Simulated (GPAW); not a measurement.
# As K-edge XANES of zinc-blende (AlAs)₁₋ₓ(InAs)ₓ at x = 0.875, part 2 of 3

Aim: the As K edge in zinc-blende (AlAs)₁₋ₓ(InAs)ₓ at x = 0.875, one member of a composition series.

GPAW 26.7.0; X-ray absorption from dipole matrix elements to empty bands, plane-wave PAW LDA.

So far. Step 3 (Ground state of the crystal): The mesh shows no gap, so the system is treated as a metal and the core electron is put at the Fermi level (neutral cell).

## Step 5: Spectrum with XCH, As atom 2

The holes are 8.5 Å apart. In GPAW the data set carries the hole's charge, so charge=0 means a charged cell and charge=-1 a neutral one. The excited electron is kept in the cell, where it fills the lowest empty states and screens the hole. After the field has converged, empty bands are computed with the density fixed and the dipole matrix elements are summed.

The absorber has 4 In at 2.60 Å (tetrahedral).

xas.py reads:

```python
import numpy as np
from ase import Atoms
from ase.parallel import parprint, paropen
from gpaw import GPAW, PW, FermiDirac, Mixer, MixerDif, setup_paths
from gpaw.test import gen
setup_paths.insert(0, '.')
gen('As', name='fch1s', xcname='LDA', corehole=(1, 0, 1), write_xml=True)
from gpaw.mpi import world
world.barrier()

atoms = Atoms('InAsInAsInAsAlAsInAsInAsInAsInAs',
    cell=[[0, 6.008375, 6.008375],
     [6.008375, 0, 6.008375],
     [6.008375, 6.008375, 0]],
    scaled_positions=[[0.0001499, 0.9990782, 0.998639],
     [0.1246203, 0.1251092, 0.1238602],
     [0.0015102, 0.9992305, 0.4991284],
     [0.1207464, 0.1394582, 0.619177],
     [0.0006591, 0.5005762, 0.9999524],
     [0.1208304, 0.6196913, 0.1397846],
     [0.9992527, 0.4998401, 0.5001416],
     [0.1193865, 0.6197488, 0.6203527],
     [0.4994058, 0.0013658, 0.0006262],
     [0.624697, 0.1269114, 0.1244928],
     [0.5002959, 0.9986752, 0.4998829],
     [0.6259361, 0.1227168, 0.625641],
     [0.5004985, 0.5025587, 0.9988011],
     [0.6250968, 0.6263371, 0.125752],
     [0.4988335, 0.4979673, 0.5012583],
     [0.639221, 0.6192791, 0.619392]],
    pbc=True)
atoms.calc = calc = GPAW(legacy_gpaw=True, mode=PW(400, force_complex_dtype=True), xc='LDA', setups={1: 'fch1s'},
    kpts={'size': (3, 3, 3), 'gamma': True}, occupations=FermiDirac(0.1),
    charge=-1, mixer=Mixer(0.1, 5, 50), maxiter=150,
    convergence={'density': 0.0001, 'eigenstates': 1e-6}, txt='scf.txt')
energy = atoms.get_potential_energy() + calc.get_reference_energy()
ef = calc.get_fermi_level()
out = dict(energy=energy, fermi=ef, forces=atoms.get_forces().tolist())
parprint(f'all-electron energy {energy:.4f} eV, Fermi level {ef:.4f} eV')
ev = np.array([[calc.get_eigenvalues(k, s) for k in range(len(calc.get_ibz_k_points()))] for s in range(calc.get_number_of_spins())])
out['homo'], out['lumo'], out['counts'] = ev[ev < ef].max(), ev[ev > ef].min(), sorted(set((ev < ef).sum((0, 2)).tolist()))
out['filled'] = (ev[:, 0] < ef).sum(1).tolist()

from ase.units import Ha
from gpaw.xas import dipole_matrix_elements
nb = int(calc.get_number_of_electrons() / 2) + 221
top, nb = nb, nb + 8 + nb // 12
nscf = calc.fixed_density(kpts={'size': (4, 4, 4), 'gamma': True}, nbands=nb,
    convergence={'bands': top, 'eigenstates': 5e-3}, maxiter=60, txt='nscf.txt')
cell = atoms.cell.array
ops = [cell.T @ U.T @ np.linalg.inv(cell.T) for U in nscf.wfs.kd.symmetry.op_scc]
E = np.arange(-6, 30, 0.1)
fwhm = np.interp(E, [4, 25], [2.14, 3.5])
Y, X, zero, highest = 0, 0, 1e9, 1e9
for spin in range(nscf.get_number_of_spins()):
    wfs = nscf.wfs
    mine = wfs.bd.get_slice()  # this rank's bands
    A = dipole_matrix_elements(wfs.setups[1])
    eps = np.zeros((wfs.kd.nibzkpts, nb))
    d = np.zeros((3, A.shape[1], wfs.kd.nibzkpts, nb), complex)
    for kpt in wfs.kpt_u:
        if kpt.s == spin and 1 in kpt.P_ani:
            eps[kpt.k, mine] = kpt.eps_n * Ha
            d[:, :, kpt.k, mine] = (kpt.weight * wfs.nspins / 2) ** 0.5 * np.inner(A, kpt.P_ani[1])
    world.sum(eps)
    world.sum(d)
    T = np.einsum('amkn,bmkn->abkn', d, d.conj()).real
    T = sum(np.einsum('ai,ijkn,bj->abkn', R, T, R) for R in ops) / len(ops)
    empty = eps > ef
    zero, highest = min(zero, eps[empty].min()), min(highest, eps[:, top - 1].min())
    lines = [(eps, T, empty)] if spin == 0 else lines + [(eps, T, empty)]
for eps, T, empty in lines:
    f = np.einsum('aakn->akn', T).reshape(3, -1)
    x = eps.ravel() - zero
    w = np.interp(x, E, fwhm) / 2.35482
    g = np.exp(-0.5 * ((E[:, None] - x) / w) ** 2) / (w * (2 * np.pi) ** 0.5)
    Y = Y + (f * empty.ravel()) @ g.T
    X = X + (f * ~empty.ravel()) @ g.T
out.update(E=E.round(2).tolist(), xas=Y.tolist(), xes=X.tolist(), zero=zero, valid=highest - zero, nk=len(eps), nb=nb)
for i in range(0, len(E), 10):
    parprint(f'{E[i]:7.2f}', *(f'{v:10.3e}' for v in Y[:, i]))
import json
with paropen('out.json', 'w') as f:
    json.dump(out, f)
```

Started as:

```bash
$ OMP_NUM_THREADS=1 mpirun -n 4 gpaw python xas.py
```

Numbers of over 12 decimals in the logs are rounded to 6 here.

What it wrote:

```text
Input parameters:
  charge: -1
  convergence: {density: 0.0001,
                eigenstates: 1e-06}
  kpts: {gamma: True,
         size: (3, 3, 3)}
  maxiter: 150
  mixer: {backend: pulay,
          beta: 0.1,
          method: separate,
          nmaxold: 5,
          weight: 50}
  mode: {ecut: 400.0,
         force_complex_dtype: True,
         name: pw}
  occupations: {fixmagmom: False,
                name: fermi-dirac,
                width: 0.1}
  setups: {1: fch1s}

Initialize ...

[... PAW data sets ...]

Reference energy: -1604887.490116  # eV

Spin-paired calculation

[... convergence settings ...]
Symmetries present (total): 1
  [... symmetry matrices ...]

27 k-points: 3 x 3 x 3 Monkhorst-Pack grid
14 k-points in the irreducible part of the Brillouin zone
       k-points in crystal coordinates                weights
   0:     0.00000000    0.00000000    0.00000000          1/27
   1:     0.00000000    0.00000000    0.33333333          2/27
   2:     0.00000000    0.33333333   -0.33333333          2/27
   3:     0.00000000    0.33333333    0.00000000          2/27
   4:     0.00000000    0.33333333    0.33333333          2/27
   5:     0.33333333   -0.33333333   -0.33333333          2/27
   6:     0.33333333   -0.33333333    0.00000000          2/27
   7:     0.33333333   -0.33333333    0.33333333          2/27
   8:     0.33333333    0.00000000   -0.33333333          2/27
   9:     0.33333333    0.00000000    0.00000000          2/27
          ...
  13:     0.33333333    0.33333333    0.33333333          2/27

Wave functions: Plane wave expansion
  Cutoff energy: 400.000 eV
  Number of coefficients (min, max): 7823, 7888
  Pulay-stress correction: 0.000000 eV/Ang^3 (de/decut=0.000000)
  Using FFTW library
  Wavefunction extrapolation:
    Improved wavefunction reuse through dual PAW basis

Occupation numbers: Fermi-Dirac:
  width: 0.1000  # eV

Eigensolver
   Davidson(niter=2)

Densities:
  Coarse grid: 40*40*40 grid
  Fine grid: 80*80*80 grid
  Total Charge: 0.000000

Density mixing:
  Method: separate
  Backend: pulay
  Linear mixing parameter: 0.1
  old densities: 5
  Width of damping distribution: 1.1
  Damping of long wavelength oscillations: 50

[... Hamiltonian set-up ...]
Number of atoms: 16
Number of atomic orbitals: 99
Number of bands in calculation: 85
Number of valence electrons: 135
Bands to converge: occupied

... initialized

Initializing position-dependent things.

Density initialized from atomic densities
Creating initial wave functions:
  85 bands from LCAO basis set

                          Al
                                In
                             As
                                  In
                    As
                        In             In
                      As
                              In
             As            As
                                In
                  As
        In          As

           As

Atomic positions and initial magnetic moments

Positions:
   0 In    12.003034    6.001098    6.003737    ( 0.0000,  0.0000,  0.0000)
   1 As     1.495902    1.492964    1.500468    ( 0.0000,  0.0000,  0.0000)
   2 In     9.002702    3.008024    6.012825    ( 0.0000,  0.0000,  0.0000)
   3 As     4.558165    4.445737    1.563407    ( 0.0000,  0.0000,  0.0000)
   4 In     9.015739    6.012049    3.011610    ( 0.0000,  0.0000,  0.0000)
   5 As     4.563216    1.565873    4.449332    ( 0.0000,  0.0000,  0.0000)
   6 Al     6.008265    9.008923    9.007112    ( 0.0000,  0.0000,  0.0000)
[...]
13 As     4.518833    4.511381    7.519084    ( 0.0000,  0.0000,  0.0000)
  14 In     6.003722    6.008927    5.989153    ( 0.0000,  0.0000,  0.0000)
  15 As     7.442400    7.562219    7.561541    ( 0.0000,  0.0000,  0.0000)

Unit cell:
           periodic     x           y           z      points  spacing
  1. axis:    yes    0.000000    6.008375    6.008375    40     0.1734
  2. axis:    yes    6.008375    0.000000    6.008375    40     0.1734
  3. axis:    yes    6.008375    6.008375    0.000000    40     0.1734

  Lengths:   8.497125   8.497125   8.497125
  Angles:   60.000000  60.000000  60.000000

Effective grid spacing dv^(1/3) = 0.1893

iter:   1   -88.905437
iter:   2   -86.670071   -1.80  -1.14
iter:   3   -84.164706   -1.34  -1.20
iter:   4   -84.246337   -2.32  -1.45
iter:   5   -83.968790   -2.34  -1.55
iter:   6   -83.925394   -2.86  -2.07
iter:   7   -83.914826c  -3.80  -2.38
iter:   8   -83.914763c  -4.49  -2.91
iter:   9   -83.914036c  -4.62  -2.90
iter:  10   -83.914014c  -5.60  -3.28
iter:  11   -83.913992c  -5.85  -3.40
iter:  12   -83.914028c  -6.51c -3.63
iter:  13   -83.914038c  -6.73c -3.66
iter:  14   -83.914027c  -7.23c -3.78
iter:  15   -83.914033c  -6.89c -4.06c

Converged after 15 iterations.

Dipole moment: (-23.137088, -25.895234, -25.962974) |e|*Ang

Energy contributions relative to reference atoms: (reference = -1604887.490116)

Kinetic:       +214.545045
Potential:     -202.386998
External:        +0.000000
XC:             -98.058830
Entropy (-ST):   -0.066518
Local:           +2.020009
SIC:             +0.000000
--------------------------
Free energy:    -83.947292
Extrapolated:   -83.914033

Showing only first 2 kpts
 Kpt  Band  Eigenvalues  Occupancy
  0    65      4.31876    1.99998
  0    66      4.39394    1.99996
  0    67      4.39545    1.99996
  0    68      5.14211    1.93001

  1    65      4.07034    2.00000
  1    66      4.09841    2.00000
  1    67      5.26129    1.78664
[...]
Fermi level: 5.47380

No gap
No difference between direct/indirect transitions

Forces in eV/Ang:
  0 In   -0.47868   -0.44693   -0.44774
  1 As    0.00966   -0.01430   -0.01187
  2 In    0.45998    0.49241   -0.45340
  3 As    0.00195   -0.00371    0.12038
  4 In    0.44226   -0.46221    0.48068
  5 As    0.00914    0.12566    0.00910
  6 Al    0.04228   -0.04387   -0.04504
[...]
13 As   -0.01895   -0.00012   -0.13666
 14 In    0.08651    0.04282    0.05786
 15 As    0.00038    0.01336    0.00944
Scalar-relativistic atomic LDA calculation for As (Arsenic, Z=33)
Core hole in 1s state (1s occupation: 1.0)
600 radial gridpoints.
|------------------------------------------------|
|------------------------------------------------|
[... the atom generator's iteration count ...]

Energy contributions:
-------------------------
Kinetic:    +1848.221203
XC:           -71.222916
Potential:  -3597.180510
-------------------------
Total:      -1820.182222

state      eigenvalue         ekin         rmax
-----------------------------------------------
1s^1.0 :  -444.459913   558.285946        0.030
2s^2.0 :   -58.180552   111.436223        0.167
2p^6.0 :   -52.176827   110.075392        0.132
3s^2.0 :    -8.028461    26.279806        0.509
3p^6.0 :    -5.986494    24.168502        0.501
3d^10.0:    -2.371475    19.328099        0.450
4s^2.0 :    -0.979366     3.858684        1.503
4p^3.0 :    -0.574271     2.680492        1.743
-----------------------------------------------
(units: Bohr and Hartree)

Generating PAW setup
Kinetic energy of the core from tauc = 1852.031774
Cutoffs:
rc(s)=2.000
rc(p)=2.000
rc(d)=2.000
rc(vbar)=1.800
rc(comp)=2.000
rc(nct)=2.000

Kinetic energy of the core states: 1832.462358
Charge: 1.0
Core electrons: 27.0
Valence electrons: 5.0
Pseudo-core charge: 0.757500
Shape function alpha=2.500
Pseudo-electron charge 6.380557
state    eigenvalue         norm
--------------------------------
4s(2) :    -0.979366     1.263349
*s    :     0.020634
4p(3) :    -0.574271     1.032119
*p    :     0.425729
*d    :     0.000000
--------------------------------

Diagonalizing with gridspacing h=0.050

state   all-electron     PAW
-------------------------------
4s:      -0.979366    -0.979786
4p:      -0.574271    -0.574667
*d:                   -0.129500
*f:                   -0.019130
-------------------------------
all-electron energy -1604971.4041 eV, Fermi level 5.4738 eV
[...]
27.00  9.929e-08  9.917e-08  9.929e-08
  28.00  1.144e-07  1.143e-07  1.144e-07
  29.00  1.209e-07  1.207e-07  1.207e-07
```

Run time: 10 min. Hardware: 4 MPI ranks of Arm Neoverse V2, shared host; peak memory 1 GiB; 40 min of CPU time.

The As K spectrum, As atom 2, excited-electron core hole (neutral cell) (energy from the lowest empty level; intensity scaled to a mean of 1 over the first 20 eV):

| E (eV) | intensity |
| --- | --- |
| -2.0 | 0.02 |
| -1.0 | 0.20 |
| 0.0 | 0.74 |
| 1.0 | 1.24 |
| 2.0 | 1.38 |
| 3.0 | 1.55 |
| 4.0 | 1.51 |
| 5.0 | 1.41 |
| 6.0 | 1.37 |
| 7.0 | 1.20 |
| 8.0 | 0.89 |
| 9.0 | 0.64 |
| 10.0 | 0.65 |
| 11.0 | 0.78 |
| 12.0 | 0.85 |
| 13.0 | 0.85 |
| 14.0 | 0.83 |
| 15.0 | 0.80 |
| 16.0 | 0.76 |
| 17.0 | 0.72 |
| 18.0 | 0.77 |
| 19.0 | 0.88 |
| 20.0 | 0.95 |
| 21.0 | 0.98 |
| 22.0 | 0.99 |
| 23.0 | 0.94 |
| 24.0 | 0.83 |
| 25.0 | 0.75 |
| 26.0 | 0.77 |
| 27.0 | 0.89 |
| 28.0 | 1.03 |

Main maxima below 27 eV (height): 3.4 eV (1.57), 12.4 eV (0.86) and 21.8 eV (0.99). A K edge sees empty p states on the absorber.

The energy difference (zero at 11880 eV) isn't read as a photon energy: for so heavy an absorber the terms left out (the hole's spin, the functional's error) amount to tens of eV or more.

## Step 6: Cell without a hole, the energy reference

The absorbing element, whose data set is made anew, changes for the next run, so it gets a reference energy of its own.

scf.py reads:

```python
import numpy as np
from ase import Atoms
from ase.parallel import parprint, paropen
from gpaw import GPAW, PW, FermiDirac, Mixer, MixerDif, setup_paths
from gpaw.test import gen
setup_paths.insert(0, '.')
gen('Al', name='nch1s', xcname='LDA', corehole=(1, 0, 0), write_xml=True)
from gpaw.mpi import world
world.barrier()

atoms = Atoms('InAsInAsInAsAlAsInAsInAsInAsInAs',
    cell=[[0, 6.008375, 6.008375],
     [6.008375, 0, 6.008375],
     [6.008375, 6.008375, 0]],
    scaled_positions=[[0.0001499, 0.9990782, 0.998639],
     [0.1246203, 0.1251092, 0.1238602],
     [0.0015102, 0.9992305, 0.4991284],
     [0.1207464, 0.1394582, 0.619177],
     [0.0006591, 0.5005762, 0.9999524],
     [0.1208304, 0.6196913, 0.1397846],
     [0.9992527, 0.4998401, 0.5001416],
     [0.1193865, 0.6197488, 0.6203527],
     [0.4994058, 0.0013658, 0.0006262],
     [0.624697, 0.1269114, 0.1244928],
     [0.5002959, 0.9986752, 0.4998829],
     [0.6259361, 0.1227168, 0.625641],
     [0.5004985, 0.5025587, 0.9988011],
     [0.6250968, 0.6263371, 0.125752],
     [0.4988335, 0.4979673, 0.5012583],
     [0.639221, 0.6192791, 0.619392]],
    pbc=True)
atoms.calc = calc = GPAW(legacy_gpaw=True, mode=PW(400, force_complex_dtype=True), xc='LDA', setups={6: 'nch1s'},
    kpts={'size': (3, 3, 3), 'gamma': True}, occupations=FermiDirac(0.1),
    charge=0, mixer=Mixer(0.1, 5, 50), maxiter=150,
    convergence={'density': 0.0001, 'eigenstates': 1e-6}, txt='scf.txt')
energy = atoms.get_potential_energy() + calc.get_reference_energy()
ef = calc.get_fermi_level()
out = dict(energy=energy, fermi=ef, forces=atoms.get_forces().tolist())
parprint(f'all-electron energy {energy:.4f} eV, Fermi level {ef:.4f} eV')
ev = np.array([[calc.get_eigenvalues(k, s) for k in range(len(calc.get_ibz_k_points()))] for s in range(calc.get_number_of_spins())])
out['homo'], out['lumo'], out['counts'] = ev[ev < ef].max(), ev[ev > ef].min(), sorted(set((ev < ef).sum((0, 2)).tolist()))
out['filled'] = (ev[:, 0] < ef).sum(1).tolist()
import json
with paropen('out.json', 'w') as f:
    json.dump(out, f)
```

Started as:

```bash
$ OMP_NUM_THREADS=1 mpirun -n 4 gpaw python scf.py
```

What it wrote:

```text
Input parameters:
  convergence: {density: 0.0001,
                eigenstates: 1e-06}
  kpts: {gamma: True,
         size: (3, 3, 3)}
  maxiter: 150
  mixer: {backend: pulay,
          beta: 0.1,
          method: separate,
          nmaxold: 5,
          weight: 50}
  mode: {ecut: 400.0,
         force_complex_dtype: True,
         name: pw}
  occupations: {fixmagmom: False,
                name: fermi-dirac,
[...]
3s(2) :    -0.287726     1.053448
*s    :     0.712274
3p(1) :    -0.102289     0.999482
*p    :     0.897711
*d    :     0.000000
--------------------------------

Diagonalizing with gridspacing h=0.050

state   all-electron     PAW
-------------------------------
3s:      -0.287726    -0.287811
3p:      -0.102289    -0.102345
*d:                    0.027274
*f:                    0.064816
-------------------------------
all-electron energy -1616851.8014 eV, Fermi level 4.5788 eV
[key lines of the parts left out:]
Converged after 13 iterations.
Dipole moment: (-22.524176, -25.277187, -25.352141) |e|*Ang
Free energy:    -74.097259
Fermi level: 4.57878
```

Elapsed: 67 s, on 4 MPI ranks; peak memory 0.37 GiB; 4.4 min of CPU time.

Reference energy: -1616851.801 eV with the cores included.

(Part 2 of 3 ends here.)

[Banner, clock and machine lines of the logs are left out without a mark of their own.]

[Logs are printed without paths, hosts, clocks, repeated set-up lines and the standing remarks that a program may print on its own settings, such as how far it seeks lower states.]

[Hosts, paths, dates, database ids (printed as entryN), source tags and the programs' standing remarks are cut or masked in the printed files.]

[Lists of maxima count a maximum above −3 eV only where it reaches 4 % of the highest in the window and stands out from its surroundings by 2 % of it (1.5 % where it reaches 55 %); shoulders and weaker maxima are passed over, and of the rest the first, up to two pre-edge ones and the few strongest are named.]
